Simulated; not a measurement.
## Li5Al11 (Li on 31 % of the Al sites, one arrangement): core-level shifts

Wanted: how composition and neighbours shift and broaden the core lines of Li5Al11 (Li on 31 % of the Al sites, one arrangement).

Main program and level: unnamed code; DFT, LDA, plane-wave PAW, default files, scalar-relativistic.

## (1) Starting point

Symmetry: Fmm2, No. 42, orthorhombic system. The conventional cell has a = 8.281 Å, b = 11.711 Å, c = 11.711 Å, α = 90.00°, β = 90.00°, γ = 90.00°. Al has 7 Al at 2.93 Å and 5 Li at 2.93 Å nearest. Nearest to Al lie 8 Al at 2.93 Å and 4 Li at 2.93 Å. Nearest to Al lie 7 Al at 2.93 Å and 5 Li at 2.93 Å. Nearest to Li lie 3 Li at 2.93 Å and 9 Al at 2.93 Å. Nearest to Al lie 8 Al at 2.93 Å and 4 Li at 2.93 Å. It derives from Al. How the cell was made: random alloy; site: Al; solute: Li; fraction 0.3125; sites picked by the rule 'random', which a small cell need not show; lattice typed at the start. Farther neighbours are not listed.

Coordinates:

```cif
data_structure
_symmetry_space_group_name_H-M 'Fmm2'
_symmetry_Int_Tables_number 42
_cell_length_a 8.2807
_cell_length_b 11.7106
_cell_length_c 11.7106
_cell_angle_alpha 90.000
_cell_angle_beta 90.000
_cell_angle_gamma 90.000
_cell_volume 1135.60
loop_
_atom_site_label
_atom_site_type_symbol
_atom_site_symmetry_multiplicity
_atom_site_Wyckoff_symbol
_atom_site_fract_x
_atom_site_fract_y
_atom_site_fract_z
_atom_site_occupancy
Al1 Al 4 a 0.50000 0.00000 0.25000 1
Al2 Al 8 c 0.50000 0.25000 0.25000 1
Al3 Al 4 a 0.50000 0.50000 0.25000 1
Li1 Li 16 e 0.25000 0.87500 0.12500 1
Al4 Al 8 c 0.50000 0.25000 0.00000 1
Al5 Al 4 a 0.00000 0.00000 0.00000 1
Al6 Al 16 e 0.25000 0.12500 0.87500 1
Li2 Li 4 a 0.00000 0.50000 0.00000 1
```

## (2) Relaxing the atoms

Atoms near a foreign or missing neighbour move off the ideal sites, so they are relaxed first.

input.yaml reads:

```yaml
crystal:
  lattice:
    - [-4.1403376482, 4.1403376482, 4.1403376482]
    - [4.1403376482, -4.1403376482, 4.1403376482]
    - [4.1403376482, 4.1403376482, -4.1403376482]
  atoms:
    - { symbol: Al, position: [0.0, 0.25, 0.75] }
    - { symbol: Al, position: [0.0, 0.5, 0.5] }
    - { symbol: Al, position: [0.0, 0.75, 0.25] }
    - { symbol: Li, position: [0.25, 0.0, 0.75] }
    - { symbol: Al, position: [0.0, 0.0, 0.0] }
    - { symbol: Li, position: [0.25, 0.25, 0.5] }
    - { symbol: Li, position: [0.25, 0.5, 0.25] }
    - { symbol: Al, position: [0.5, 0.75, 0.75] }
    - { symbol: Li, position: [0.25, 0.75, 0.0] }
    - { symbol: Al, position: [0.5, 0.0, 0.5] }
    - { symbol: Al, position: [0.5, 0.25, 0.25] }
    - { symbol: Al, position: [0.75, 0.5, 0.75] }
    - { symbol: Li, position: [0.5, 0.5, 0.0] }
    - { symbol: Al, position: [0.75, 0.75, 0.5] }
    - { symbol: Al, position: [0.75, 0.0, 0.25] }
    - { symbol: Al, position: [0.75, 0.25, 0.0] }
kpoints:
  mp_grid: { grid: [4, 4, 4] }
scf:
  occupations: { method: fermi_dirac, width: 0.08 }
  n_extra_bands: 16
hamiltonian:
  xc: lda
  pseudopotentials: { kind: paw }
output:
  forces: true
relax:
  f_tol: 0.04
  max_steps: 35
  cell: {}
```

On the command line:

```sh
> dft run input.yaml --threads 4 --pin off --max-ram 14336MiB --backend cpu --events-out ev --progress --plain --runs-dir out
```

Numbers of over 12 decimals in the logs are rounded to 6 here.

What it wrote:

```text
scf.n_extra_bands = 16 over 24 filled bands (N_el = 48.0): the run solves 40 bands
Engine: dft, aarch64-unknown-linux-gnu
Pseudopotentials: kind: paw
Pseudopotential: Al, paw, valence charge 3, recommended cutoff 420 eV (normal), Al.paw
Pseudopotential: Li, paw, valence charge 3, recommended cutoff 420 eV (normal), Li.paw
Functional definition: SPW92
  exchange = slater_x
  correlation = pw_c
Crystal: 16 atoms, lattice volume = 283.901 Å³
Basis set: ecut = 420 eV, 5473 PW (Γ)
Bands: 40, of which v1, the nominal top of the filled ones, is band 24 counted from 1 (23 counted from 0)
Symmetry: 4 space group operations
Space group: Fmm2 (ITA 42), of the structure as read, at distance tolerance 6.6e-5 Å
k-points: 18 of 64 (time reversal used)
Non-local potential: Al, projectors of the file, l = 0: 2, l = 1: 2, l = 2: 1
Non-local potential: Li, projectors of the file, l = 0: 3, l = 1: 2, l = 2: 1
PAW form: soft (Blöchl's): semilocal exchange-correlation on the pseudo side does not see the compensation charge
PAW frozen core: Al, regenerated for the run's functional, and the local potential with it (the file was generated under x = pbe(κ = 0.804, μ = 0.219515), c = pbe(β = 0.066725))
PAW one-centre angular grid: Al, 110 points (default); XC on 64 Gauss nodes
PAW one-centre angular grid: Li, 110 points (default); XC on 64 Gauss nodes
Initial density: superposition of atomic densities (neutral atoms: chi_scale 0, normalization atom), corrected by the library's trained network
Initial wavefunctions: pseudopotential atomic-orbital guess
Functional: x = slater, c = lda
SCF iter   1: F=—  HF=-6650.592857 eV  |F-HF|=—  |Δ(HF+E_count)|=         —  Δρ=4.58e-3  dr2=1.14e-1  ethr=1.77e-3  ⟨swp⟩=8.2  Hψ=3714  notcnv=0  defer=20
preconditioner: auto → Kerker (q_TF=auto, 2.029 Å⁻¹)  [metal: Δε(μ)=0.042 eV  Ē_g=6.101 eV  σ=0.080 eV  W_gap=0.13  n_scr=42 (ndim 8)  ℏωp=13.6 eV  f_vac=0.000  D(μ)=6.06/eV (n_scr^D=42)]
SCF iter   2: F=—  HF=-6650.555890 eV  |F-HF|=—  |Δ(HF+E_count)|=   3.70e-2  Δρ=2.38e-3  dr2=3.16e-2  ethr=2.38e-4  ⟨swp⟩=1.5  Hψ=938  notcnv=0  defer=31
SCF iter   3: F=—  HF=-6650.544393 eV  |F-HF|=—  |Δ(HF+E_count)|=   1.15e-2  Δρ=4.74e-4  dr2=1.20e-3  ethr=6.58e-5  ⟨swp⟩=2.8  Hψ=1088  notcnv=0  defer=31
SCF iter   4: F=—  HF=-6650.543903 eV  |F-HF|=—  |Δ(HF+E_count)|=   4.90e-4  Δρ=6.43e-5  dr2=1.57e-5  ethr=2.50e-6  ⟨swp⟩=2.2  Hψ=976  notcnv=0  defer=31
SCF iter   5: F=—  HF=-6650.543882 eV  |F-HF|=—  |Δ(HF+E_count)|=   2.12e-5  Δρ=1.62e-5  dr2=1.27e-6  ethr=3.27e-8  ⟨swp⟩=2.5  Hψ=1086  notcnv=0  defer=31
SCF iter   6: F=-6650.543881 eV  HF=-6650.543881 eV  |F-HF|=2.80e-8  |Δ(HF+E_count)|=   2.53e-7  Δρ=2.79e-6  dr2=5.25e-8  ethr=2.08e-10  ⟨swp⟩=2.9  Hψ=2235  notcnv=0
SCF 1 converged in 6 iterations: F = -6650.543881 eV  dr2 = 5.25e-8
  greatest PAW one-centre occupation: 1.000 electrons in one spin orbital (limit 2), on the Li atom at site 12 (counted from 0), in its partial waves of l = 0
relax step   1: F+E_penalty+E_count = -6650.54388142 eV  Δ(F+E_penalty+E_count) = +0.000e0 eV  max|allowed force component| = 3.622e-1 eV/Å  Δτ_max = 0.0000 Å  P = -5.727 GPa  Ω = 283.901 Å³  (6 SCF iters, dr2 threshold 1.00e-7 eV, accepted)
Crystal: 16 atoms, lattice volume = 254.219 Å³
Basis set: ecut = 420 eV, 4969 PW (Γ)
Initial density: handed on by an earlier stage of this run
Initial wavefunctions: those handed on with the density
iter 1 solved again at ethr=9.44e-5 eV; its pass at ethr=3.10e-3 eV (dr2=4.53e-2 eV) is discarded
SCF iter   1: F=—  HF=-6651.341736 eV  |F-HF|=—  |Δ(HF+E_count)|=         —  Δρ=3.11e-3  dr2=4.70e-2  ethr=9.44e-5  ⟨swp⟩=2.9  Hψ=4149  notcnv=0  defer=1
preconditioner: auto → Kerker (q_TF=auto, 2.066 Å⁻¹)  [metal: Δε(μ)=0.056 eV  Ē_g=6.531 eV  σ=0.080 eV  W_gap=0.17  n_scr=42 (ndim 8)  ℏωp=14.4 eV  f_vac=0.000  D(μ)=4.95/eV (n_scr^D=18)]
SCF iter   2: F=—  HF=-6651.323938 eV  |F-HF|=—  |Δ(HF+E_count)|=   1.78e-2  Δρ=1.95e-3  dr2=1.69e-2  ethr=9.44e-5  ⟨swp⟩=1.0  Hψ=728  notcnv=0
SCF iter   3: F=—  HF=-6651.315805 eV  |F-HF|=—  |Δ(HF+E_count)|=   8.13e-3  Δρ=2.55e-4  dr2=2.63e-4  ethr=3.52e-5  ⟨swp⟩=2.5  Hψ=1036  notcnv=0
SCF iter   4: F=—  HF=-6651.315682 eV  |F-HF|=—  |Δ(HF+E_count)|=   1.23e-4  Δρ=4.25e-5  dr2=6.50e-6  ethr=5.47e-7  ⟨swp⟩=2.8  Hψ=1124  notcnv=0
SCF iter   5: F=-6651.315680 eV  HF=-6651.315680 eV  |F-HF|=4.89e-8  |Δ(HF+E_count)|=   2.67e-6  Δρ=6.86e-6  dr2=1.54e-7  ethr=3.33e-9  ⟨swp⟩=4.1  Hψ=1916  notcnv=0
SCF 2 converged in 5 iterations: F = -6651.315680 eV  dr2 = 1.54e-7
relax step   2: F+E_penalty+E_count = -6651.31567953 eV  Δ(F+E_penalty+E_count) = -7.718e-1 eV  max|allowed force component| = 1.098e-1 eV/Å  Δτ_max = 0.0658 Å  P = -0.310 GPa  Ω = 254.219 Å³  energy of the carried Pulay correction = +7.648e-3 eV  (5 SCF iters, dr2 threshold 1.60e-6 eV, accepted)
Crystal: 16 atoms, lattice volume = 250.894 Å³
Basis set: ecut = 420 eV, 4921 PW (Γ)
iter 1 solved again at ethr=7.93e-5 eV; its pass at ethr=3.10e-3 eV (dr2=3.81e-2 eV) is discarded
SCF iter   1: F=—  HF=-6651.371011 eV  |F-HF|=—  |Δ(HF+E_count)|=         —  Δρ=2.07e-3  dr2=3.89e-2  ethr=7.93e-5  ⟨swp⟩=2.6  Hψ=4042  notcnv=0
preconditioner: auto → Kerker (q_TF=auto, 2.071 Å⁻¹)  [metal: Δε(μ)=0.072 eV  Ē_g=6.561 eV  σ=0.080 eV  W_gap=0.22  n_scr=42 (ndim 8)  ℏωp=14.5 eV  f_vac=0.000  D(μ)=5.13/eV (n_scr^D=26)]
SCF iter   2: F=—  HF=-6651.364644 eV  |F-HF|=—  |Δ(HF+E_count)|=   6.37e-3  Δρ=1.25e-3  dr2=1.41e-2  ethr=7.93e-5  ⟨swp⟩=1.0  Hψ=720  notcnv=0
SCF iter   3: F=—  HF=-6651.361104 eV  |F-HF|=—  |Δ(HF+E_count)|=   3.54e-3  Δρ=1.29e-4  dr2=6.56e-5  ethr=2.93e-5  ⟨swp⟩=2.4  Hψ=914  notcnv=0
SCF iter   4: F=—  HF=-6651.361083 eV  |F-HF|=—  |Δ(HF+E_count)|=   2.11e-5  Δρ=2.62e-5  dr2=3.45e-6  ethr=1.37e-7  ⟨swp⟩=2.5  Hψ=1102  notcnv=0
SCF iter   5: F=-6651.361082 eV  HF=-6651.361082 eV  |F-HF|=1.63e-8  |Δ(HF+E_count)|=   9.22e-7  Δρ=4.40e-6  dr2=5.46e-8  ethr=3.33e-9  ⟨swp⟩=4.0  Hψ=1868  notcnv=0
SCF 3 converged in 5 iterations: F = -6651.361082 eV  dr2 = 5.46e-8
  greatest PAW one-centre occupation: 1.000 electrons in one spin orbital (limit 2), on the Li atom at site 8 (counted from 0), in its partial waves of l = 0
relax step   3: F+E_penalty+E_count = -6651.36108173 eV  Δ(F+E_penalty+E_count) = -4.540e-2 eV  max|allowed force component| = 7.399e-2 eV/Å  Δτ_max = 0.0457 Å  P = +0.371 GPa  Ω = 250.894 Å³  energy of the carried Pulay correction = +8.557e-3 eV  (5 SCF iters, dr2 threshold 1.60e-6 eV, accepted)
[...]
relax step   4: F+E_penalty+E_count = -6651.36532548 eV  Δ(F+E_penalty+E_count) = -4.244e-3 eV  max|allowed force component| = 1.736e-2 eV/Å  Δτ_max = 0.0247 Å  P = -0.027 GPa  Ω = 252.520 Å³  energy of the carried Pulay correction = +8.111e-3 eV  (5 SCF iters, dr2 threshold 5.00e-7 eV, accepted)
[...]
relax step   5: F+E_penalty+E_count = -6651.36567467 eV  Δ(F+E_penalty+E_count) = -3.492e-4 eV  max|allowed force component| = 3.772e-3 eV/Å  Δτ_max = 0.0068 Å  P = -0.013 GPa  Ω = 252.464 Å³  energy of the carried Pulay correction = +8.126e-3 eV  (5 SCF iters, dr2 threshold 1.03e-8 eV, accepted)
[...]
relax step   6: F+E_penalty+E_count = -6651.36158991 eV  Δ(F+E_penalty+E_count) = +4.085e-3 eV  max|allowed force component| = 3.880e-3 eV/Å  Δτ_max = 0.0000 Å  P = -0.045 GPa  Ω = 252.464 Å³  stress off target by 6.73e-2 GPa  SCF on the basis re-selected at this cell (its energy is not comparable with the rows above)  (4 SCF iters)
[...]
relax step   7: F+E_penalty+E_count = -6651.36171332 eV  Δ(F+E_penalty+E_count) = -1.234e-4 eV  max|allowed force component| = 2.007e-3 eV/Å  Δτ_max = 0.0022 Å  P = -0.006 GPa  Ω = 252.312 Å³  energy of the carried Pulay correction = +4.649e-5 eV  (4 SCF iters, dr2 threshold 1.13e-8 eV, accepted)
iter 1 solved again at ethr=6.94e-7 eV; its pass at ethr=3.10e-3 eV (dr2=3.33e-4 eV) is discarded
SCF iter   1: F=—  HF=-6651.361692 eV  |F-HF|=—  |Δ(HF+E_count)|=         —  Δρ=4.57e-6  dr2=2.84e-9  ethr=6.94e-7  ⟨swp⟩=2.9  Hψ=5229  notcnv=0
eigensolver tolerance schedule: the retry pair's looser diagonalisation over-reported the residual by 117442.25 of it (diagonalisation noise at an unbounded share of the residual, at the tolerance the schedule requests for it); recorded, not acted on — ethr = c·dr2/N_el stays at c = 1.0e-1
preconditioner: auto → Kerker (q_TF=auto, 2.069 Å⁻¹)  [metal: Δε(μ)=0.044 eV  Ē_g=6.546 eV  σ=0.080 eV  W_gap=0.14  n_scr=42 (ndim 8)  ℏωp=14.4 eV  f_vac=0.000  D(μ)=5.28/eV (n_scr^D=30)]
SCF iter   2: F=—  HF=-6651.361674 eV  |F-HF|=—  |Δ(HF+E_count)|=   1.76e-5  Δρ=2.33e-6  dr2=1.17e-9  ethr=5.91e-12  ⟨swp⟩=3.2  Hψ=1492  notcnv=0
SCF iter   3: F=-6651.361674 eV  HF=-6651.361674 eV  |F-HF|=1.13e-10  |Δ(HF+E_count)|=   1.08e-8  Δρ=3.24e-7  dr2=1.18e-10  ethr=1.00e-12  ⟨swp⟩=2.4  Hψ=2203  notcnv=0
SCF 8 converged in 3 iterations: F = -6651.361674 eV  dr2 = 1.18e-10
relax step   8: F+E_penalty+E_count = -6651.36167398 eV  Δ(F+E_penalty+E_count) = +3.934e-5 eV  max|allowed force component| = 2.005e-3 eV/Å  Δτ_max = 0.0000 Å  P = -0.006 GPa  Ω = 252.312 Å³  stress off target by 9.84e-3 GPa  SCF on the basis re-selected at this cell (its energy is not comparable with the rows above)  (3 SCF iters)
basis re-selected at this cell: Δ(F+E_penalty+E_count) = +3.934e-5 eV, ΔP = -0.000 GPa vs the last step (what re-selecting the basis moved, of the pressure what is left beyond the Pulay correction that the steps carried, after the strain that the cell walked since its last selection, with what the two solves' SCF thresholds leave and, on support functions, any second-order correction that the steps lacked; it is no m [...]
SCF converged after 3 iterations
Free energy (F): -6651.361674 eV
Harris-Foulkes:  -6651.361674 eV  (|F-HF|=1.13e-10)
Internal energy: -6651.251970 eV  (E = F + TS)
E sigma→0 (E₀):  -6651.306822 eV
Entropy (-TS):   -0.109704 eV (-6.856 meV/atom)
Fermi energy:    6.131600 eV
--- Per-component energies (eV) ---
  E_band       = -308.309806
  E_kinetic    = 360.884316
  E_local      = -512.438865  (includes V_loc(G=0)·N_el)
  E_nonlocal   = -40.729203
  E_hartree    = 187.842440
  E_xc         = -484.358049
  E_vxc        = -389.479533  (∫ρ·V_xc dr)
  E_paw        = -4969.517011  (= ΣΔE_a)
  E_vpaw       = -102.231416  (= ΣTr[D̂ρ^β])
  E_aug_tail   = 0.000034  (compensation charges beyond the density's cutoff)
  E_ewald      = -1193.548515
  E_core_change = 0.612882  (= ΣΔE_core)
  E_smearing   = -0.109704  (= −TS)
  E_closure    = -0.000000  (closes the sum)
  Σ components = -6651.361674   (vs F -6651.361674, Δ=0.00e0)
--- Forces (eV/Å), atoms counted from 1 ---
  atom   1  Al     0.00000000     0.00035670     0.00035670
  atom   2  Al    -0.00000000    -0.00200549    -0.00062522
  atom   3  Al    -0.00000000    -0.00006468    -0.00006468
  atom   4  Li    -0.00123506    -0.00002534    -0.00055163
  atom   5  Al     0.00000000    -0.00062522    -0.00200549
  atom   6  Li    -0.00123506    -0.00055163    -0.00002534
  atom   7  Li     0.00123506    -0.00002534    -0.00055163
  atom   8  Al     0.00000000     0.00117853     0.00114738
  atom   9  Li     0.00123506    -0.00055163    -0.00002534
  atom  10  Al     0.00000000    -0.00170562    -0.00170562
  atom  11  Al    -0.00000000     0.00114738     0.00117853
  atom  12  Al     0.00075983    -0.00009989     0.00145990
  atom  13  Li    -0.00000000     0.00015239     0.00015239
  atom  14  Al    -0.00075983     0.00145990    -0.00009989
  atom  15  Al    -0.00075983    -0.00009989     0.00145990
  atom  16  Al     0.00075983     0.00145990    -0.00009989
  max |Σ_I F_I| component: 8.70e-8 eV/Å
--- Stress (GPa, compression-positive) ---
       -0.009842      -0.000000      -0.000000
       -0.000000      -0.004001      -0.002384
       -0.000000      -0.002384      -0.004001
  P = ⅓ Tr σ = -0.0059 GPa (-0.059 kbar)
--- Relaxed structure (6 steps of the walk, 6 accepted, 2 SCFs on fresh bases) ---
  F+E_penalty+E_count = -6651.36167398 eV   max|allowed force component| = 2.005e-3 eV/Å   (the final SCF, on the basis selected at the relaxed cell)
  cell:  # Å, volume = 252.3116 Å³
    - [-3.892911, 3.900844, 3.900844]
    - [3.892911, -4.153786, 4.153786]
    - [3.892911, 4.153786, -4.153786]
  atoms:
    - { symbol: Al, position: [-0.00629966, 0.246850, 0.746850] }
    - { symbol: Al, position: [0.000539247, 0.496860, 0.503679] }
    - { symbol: Al, position: [-0.00464156, 0.747679, 0.247679] }
    - { symbol: Li, position: [0.249431, -0.000765664, 0.749345] }
    - { symbol: Al, position: [0.000539247, 0.0036791, -0.00313985] }
    - { symbol: Li, position: [0.249431, 0.249345, 0.499234] }
    - { symbol: Li, position: [0.249431, 0.500086, 0.250197] }
    - { symbol: Al, position: [0.504387, 0.753261, 0.751127] }
    - { symbol: Li, position: [0.249431, 0.750197, 8.595435321563649e-5] }
    - { symbol: Al, position: [0.500936, 0.000468051, 0.500468] }
    - { symbol: Al, position: [0.504387, 0.251127, 0.253261] }
    - { symbol: Al, position: [0.750817, 0.500091, 0.752300] }
    - { symbol: Li, position: [0.499160, 0.499580, -0.000420213] }
    - { symbol: Al, position: [0.750817, 0.750726, 0.498517] }
    - { symbol: Al, position: [0.750817, -0.00148343, 0.250726] }
    - { symbol: Al, position: [0.750817, 0.252300, 9.057743637212734e-5] }
```

Wall time 25 s (4 threads of Arm Neoverse V1, shared host); peak memory 0.61 GiB; 93 s of CPU time.

The steps of the relaxation:

```tsv
step	energy less that of the first step (eV)	largest force component (eV/Å)	pressure (GPa)	volume (Å³)
1	0.0000	0.3622	-5.73	283.90
2	-0.7718	0.1098	-0.31	254.22
3	-0.8172	0.0740	0.37	250.89
4	-0.8214	0.0174	-0.03	252.52
5	-0.8218	0.0038	-0.01	252.46
6*	-0.8177	0.0039	-0.05	252.46
7	-0.8178	0.0020	-0.01	252.31
8*	-0.8178	0.0020	-0.01	252.31
```

Relaxation steps marked * repeat the geometry before them on a plane-wave basis chosen anew for their cell, so energy and pressure can jump there.

The run keeps the 4 symmetry operations that it works with, so distortions that break them were not tested.

```tsv
conventional cell, symmetrised	before	after	change
a (Å)	8.281	7.786	-6.0 %
b (Å)	11.711	11.749	+0.3 %
c (Å)	11.711	11.033	-5.8 %
volume (Å³/atom)	17.74	15.77	-11.1 %
```

The atoms that moved most (Å, as changes of fractional coordinates times the final cell):

```tsv
atom	dx	dy	dz	length
Al5	0.000	-0.026	0.030	0.040
Al2	0.000	0.030	-0.026	0.040
Al1	0.000	-0.025	-0.025	0.035
Al11	0.000	0.026	0.008	0.027
Al8	0.000	0.008	0.026	0.027
Al3	0.000	-0.018	-0.018	0.026
Al12	0.006	0.012	-0.006	0.015
Al14	-0.006	-0.006	0.012	0.015
```

Numbers from this step:

```yaml
free_energy: -6651.3617 eV
energy_at_zero_smearing: -6651.3068 eV
smearing_term_ts: 0.1097 eV
fermi_energy: 6.132 eV
symmetry_operations: 4
pressure: -0.005948 GPa
```

The relaxation ends with a largest force component of 0.0020 eV/Å and a pressure of -0.01 GPa.

(Continued in part 2 of 3.)

[Logs are printed without paths, hosts, clocks, repeated set-up lines and the standing remarks that a program may print on its own settings, such as how far it seeks lower states.]

[Hosts, paths, dates, database ids (printed as entryN), source tags and the programs' standing remarks are cut or masked in the printed files.]

[Maps of the electrostatic potential energy from the program leave out the sawtooth potential of an applied field or a dipole correction, so their vacuum need not be flat; work functions include it.]
